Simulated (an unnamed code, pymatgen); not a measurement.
# Indexing a powder pattern

A single-phase powder gives the lines below with X-rays of λ = 0.7293 Å. It contains Ag, P and Al. Its calculated density is 3.61 g/cm³.

Simulated with pymatgen: kinematic powder X-ray diffraction, neutral independent atoms without anomalous dispersion, Lorentz-polarisation factor of an unpolarised beam without monochromator; no thermal factor. Listed are lines of intensity 0.5 or more between 0° and 55°.

```csv
2θ (°),I
8.979,21.4
12.712,100.0
15.585,77.5
18.015,74.2
20.162,13.4
22.110,44.0
25.584,53.7
27.165,6.7
28.665,19.7
30.096,34.9
31.468,18.9
32.788,2.9
34.063,22.8
36.495,8.7
37.660,3.6
38.795,11.3
39.902,13.3
40.985,23.1
42.044,2.5
43.082,5.4
45.101,16.2
46.084,1.2
47.051,12.0
48.003,8.7
49.865,2.3
50.778,6.2
52.568,4.4
53.447,1.3
54.317,4.9
```

Q: What are the crystal system, the lattice parameters and the possible space groups?

Take 1/d² = (2 sin θ/λ)² for each line. The values are whole multiples N of one number, 0.046085 Å⁻², so the metric is cubic with N = h² + k² + l².

```
2θ (°)  1/d² (Å⁻²)   N       hkl  a = d√N (Å)
 8.979     0.04608   1       100       4.6585
12.712     0.09217   2       110       4.6582
15.585     0.13825   3       111       4.6582
18.015     0.18434   4       200       4.6582
20.162     0.23042   5       210       4.6583
22.110     0.27652   6       211       4.6582
25.584     0.36868   8       220       4.6582
27.165     0.41477   9  221, 300       4.6582
28.665     0.46086  10       310       4.6582
30.096     0.50693  11       311       4.6582
31.468     0.55301  12       222       4.6582
32.788     0.59908  13       320       4.6583
34.063     0.64518  14       321       4.6583
36.495     0.73735  16       400       4.6582
37.660     0.78345  17  410, 322       4.6582
38.795     0.82954  18  411, 330       4.6582
39.902     0.87560  19       331       4.6583
40.985     0.92171  20       420       4.6582
42.044     0.96777  21       421       4.6582
43.082     1.01385  22       332       4.6583
45.101     1.10605  24       422       4.6582
46.084     1.15213  25  430, 500       4.6582
47.051     1.19822  26  431, 510       4.6582
48.003     1.24430  27  511, 333       4.6582
49.865     1.33643  29  432, 520       4.6583
50.778     1.38255  30       521       4.6582
52.568     1.47470  32       440       4.6583
53.447     1.52078  33  522, 441       4.6583
54.317     1.56690  34  530, 433       4.6582
```

Cell: a = 4.6582 Å; volume 101.1 Å³.

In the true structure no condition holds for general hkl: the lattice is primitive. The space group sets no further condition on zones or rows. Absences alone leave P23, Pm-3, P432, P-43m and Pm-3m; intensities must choose among them.

The cell's mass is ρV/1.6605 = 220 u, which 1 × Al3AgP (219.79 u each) matches.

The pattern was computed from this structure, Al₃AgP, Pm-3m (no. 221):

```
site  atom    x    y    z
  1a    Ag    0    0    0
  1b     P  1/2  1/2  1/2
  3c    Al  1/2    0  1/2
```

A made-up structure: cell and coordinates come from a PBEsol relaxation of a made-up starting structure.

Measured cost of the runs behind these results (Al3AgP), all on 4 threads of Arm Neoverse V1, shared host:

| program | run | level | atoms | k-mesh | cutoff | wall time |
| --- | --- | --- | --- | --- | --- | --- |
| pymatgen | X-ray powder pattern | – | – | – | – | 1.9 s |
| unnamed code | cell relaxation | PBEsol | 5 | 6×6×6 | 420 eV | 5 s |

[Logs are printed without paths, hosts, clocks, repeated set-up lines and the standing remarks that a program may print on its own settings, such as how far it seeks lower states.]

[A formula made up here can match a known compound.]
